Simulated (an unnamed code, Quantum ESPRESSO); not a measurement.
# Calculated records

```xyz
2
Lattice="4.118 0.000 0.000 0.000 4.118 0.000 0.000 0.000 4.118" Properties=species:S:1:pos:R:3 pbc="T T T" subject="Evanescent states of TlBr, caesium chloride type, lattice constant set to 4.118 Å" method="plane-wave DFT, LDA, GBRV ultrasoft pseudopotentials (and 2 further levels or steps)" program="Quantum ESPRESSO 7.5 and the unnamed code" settings_of_one_run="cutoff 40 Ry, fixed occupations, nbnd 14, SCF threshold 1.00e-9 Ry, gbrv-lda-1.5 potentials, 6×6×6 k-mesh, mpi ranks 2, pools 2, omp threads 1" notes="A semilocal gap is too small, often by a third to a half and by more in narrow-gap crystals, so real barriers decay faster. Spin-orbit coupling is left out; depending on the atoms that carry the levels of interest, it can split and shift them by tenths of an eV to an eV or more." gap_on_the_scf_mesh="1.90 eV" smallest_kappa_at_mid_gap_among_the_four_k_points_at_the_zone_centre="0.171 Å⁻¹" peak_of_the_smallest_kappa_in_the_stop_band_at_the_zone_centre="0.172 Å⁻¹" peak_of_the_smallest_kappa_in_the_stop_band_at_1_over_2_0="0.192 Å⁻¹" peak_of_the_smallest_kappa_in_the_stop_band_at_1_over_2_1_over_2="0.328 Å⁻¹" peak_of_the_smallest_kappa_in_the_stop_band_at_1_over_4_0="0.401 Å⁻¹" energy_of_the_peak_at_the_zone_centre_over_the_highest_filled_level="0.72 eV" peak_at_the_zone_centre_by_dft="0.171 Å⁻¹"
Tl    0.000    0.000    0.000
Br    2.059    2.059    2.059
```

Measured cost of this study's runs, whether or not they are used above (LDA, TlBr, 2 atoms), on shared hosts:

| program | run | k-mesh | cutoff | hardware | wall time |
| --- | --- | --- | --- | --- | --- |
| unnamed code | SCF and transmission | 6×6×6 | 420 eV | 2 threads of Intel Xeon Platinum 8488C (Sapphire Rapids) | 18 s |

Each time is that of one step. Some steps read the files of earlier runs, which need not all be listed here.

[Logs are printed without paths, hosts, clocks, repeated set-up lines and the standing remarks that a program may print on its own settings, such as how far it seeks lower states.]

[Hosts, paths, dates, database ids (printed as entryN), source tags and the programs' standing remarks are cut or masked in the printed files.]

[Maps of the electrostatic potential energy from the unnamed code leave out the sawtooth potential of an applied field or a dipole correction, so their vacuum need not be flat; planar profiles and work functions include it.]
